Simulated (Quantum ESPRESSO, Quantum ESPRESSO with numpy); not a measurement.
# CdH2 (invented, CdI2 type): |S| of electrons against n = N_ionised, fitted and tested on a withheld row

System: CdH2 (invented, CdI2 type), 1 Cd and 2 H in the cell, space group P-3m1. Cell as run: a = 3.170, b = 3.170, c = 5.156 Å, angles 90.0, 90.0, 120.0°, 3 atoms. From the study “What limits the mobility in CdH2 (invented, CdI2 type)”.

Method: DFT PBE, scalar-relativistic, plane waves, SG15 norm-conserving pseudopotentials (Quantum ESPRESSO 7.5). Settings shared by all rows: cutoff 60 Ry, fixed occupations. The continuum model cannot tell whether a carrier traps itself on a few atoms, as holes do in many halides and oxides. Two models stand side by side: the polaron model dresses the carrier and counts polar modes alone, while the relaxation-time model keeps the bare mass and adds acoustic and impurity scattering, so their mobilities need not agree. Hellwarth's formula also reads low where kT is well under the phonon energy, by about 3kT/2ħω. These are closed-form models on parabolic, isotropic bands, good for trends.

Parabolic valleys; elastic rates added, polar scattering with in-scattering (Rode's ladder).

Computed values, one withheld:

| n = N_ionised (cm⁻³) | \|S\| of electrons (μV/K) |
| --- | --- |
| 1.000e15 | ? |
| 1.000e16 | 818 |
| 1.000e17 | 621 |
| 1.000e18 | 428 |
| 1.000e19 | 238 |
| 1.000e20 | 72 |

Q: Choose a law, fit it, and give the withheld |S| of electrons (n = N_ionised = 1.000e15 cm⁻³).

**Law.** For a non-degenerate semiconductor the Seebeck coefficient moves by (k/e) ln 10 = 198 μV/K for each decade of carriers, a straight line in log10 n. Only rows with |S| over 200 μV/K (a picked bound, near the onset of degeneracy) and past any maximum of |S| are used. In symbols, S = c0 + c1 log10 n, with |S| of electrons in μV/K.

**Fit.** Least squares on 4 rows: the means are 17.5 for log10 n and 526.25 for the value; the sums about the means are Sxx = 5 and Sxy = -966.5. So c1 = Sxy/Sxx = -193.3 and c0 = 526.25 − c1 × 17.5 = 3909.

| n = N_ionised (cm⁻³) | log10 n | computed | fit | computed − fit |
| --- | --- | --- | --- | --- |
| 1.000e16 | 16 | 818 | 816.2 | 1.8 |
| 1.000e17 | 17 | 621 | 622.9 | -1.9 |
| 1.000e18 | 18 | 428 | 429.6 | -1.6 |
| 1.000e19 | 19 | 238 | 236.3 | 1.7 |

The slope is -193 μV/K a decade, 97 % of the non-degenerate 198.

**Prediction.** At n = N_ionised = 1.000e15 cm⁻³, log10 n = 15, so the law predicts 1009.5 μV/K. The computed value is 1016 μV/K, 6.5 above the prediction (0.6 % of it). The row lies beyond the fitted rows, so this is an extrapolation. The miss is 3.7 times the rms residual of the fit, 1.8.

Measured cost of this study's runs, whether or not they are used above (PBE, CdH2, 3 atoms, cutoff 60 Ry), on shared hosts:

| program | run | k-mesh | dense mesh | hardware | runs | wall time |
| --- | --- | --- | --- | --- | --- | --- |
| Quantum ESPRESSO's pw.x | SCF | 6×6×4 | – | 4 MPI ranks of Arm Neoverse V1 | 1 | 4 s |
| Quantum ESPRESSO's pw.x | cell relaxation | 9×9×4 | – | 4 MPI ranks of Arm Neoverse V1 | 1 | 1.8 min |
| Quantum ESPRESSO's pw.x | SCF | 9×9×4 | – | 4 MPI ranks of Arm Neoverse V1 | 1 | 6.5 s |
| Quantum ESPRESSO's pw.x | states at fixed density | 18×18×8 | 18×18×8 | 4 MPI ranks of Arm Neoverse V1 | 1 | 27 s |
| Quantum ESPRESSO's pw.x | bands at fixed density | – | – | 4 MPI ranks of Arm Neoverse V1 | 10 | 0.96 to 11 s each |
| Quantum ESPRESSO's pw.x | relaxation of atoms | 9×9×4 | – | 4 MPI ranks of Arm Neoverse V1 | 6 | 21 to 48 s each |
| Quantum ESPRESSO's ph.x | phonons by linear response | 9×9×4 | – | 4 MPI ranks of Arm Neoverse V1 | 1 | 2.5 min |
| Quantum ESPRESSO's dynmat.x | zone-centre modes, IR and Raman | 9×9×4 | – | 1 thread of Arm Neoverse V1 | 3 | 0.45 to 0.46 s each |

Each time is that of one step. Some steps read the files of earlier runs, which need not all be listed here.

[Hosts, paths, dates, database ids (printed as entryN), source tags and the programs' standing remarks are cut or masked in the printed files.]
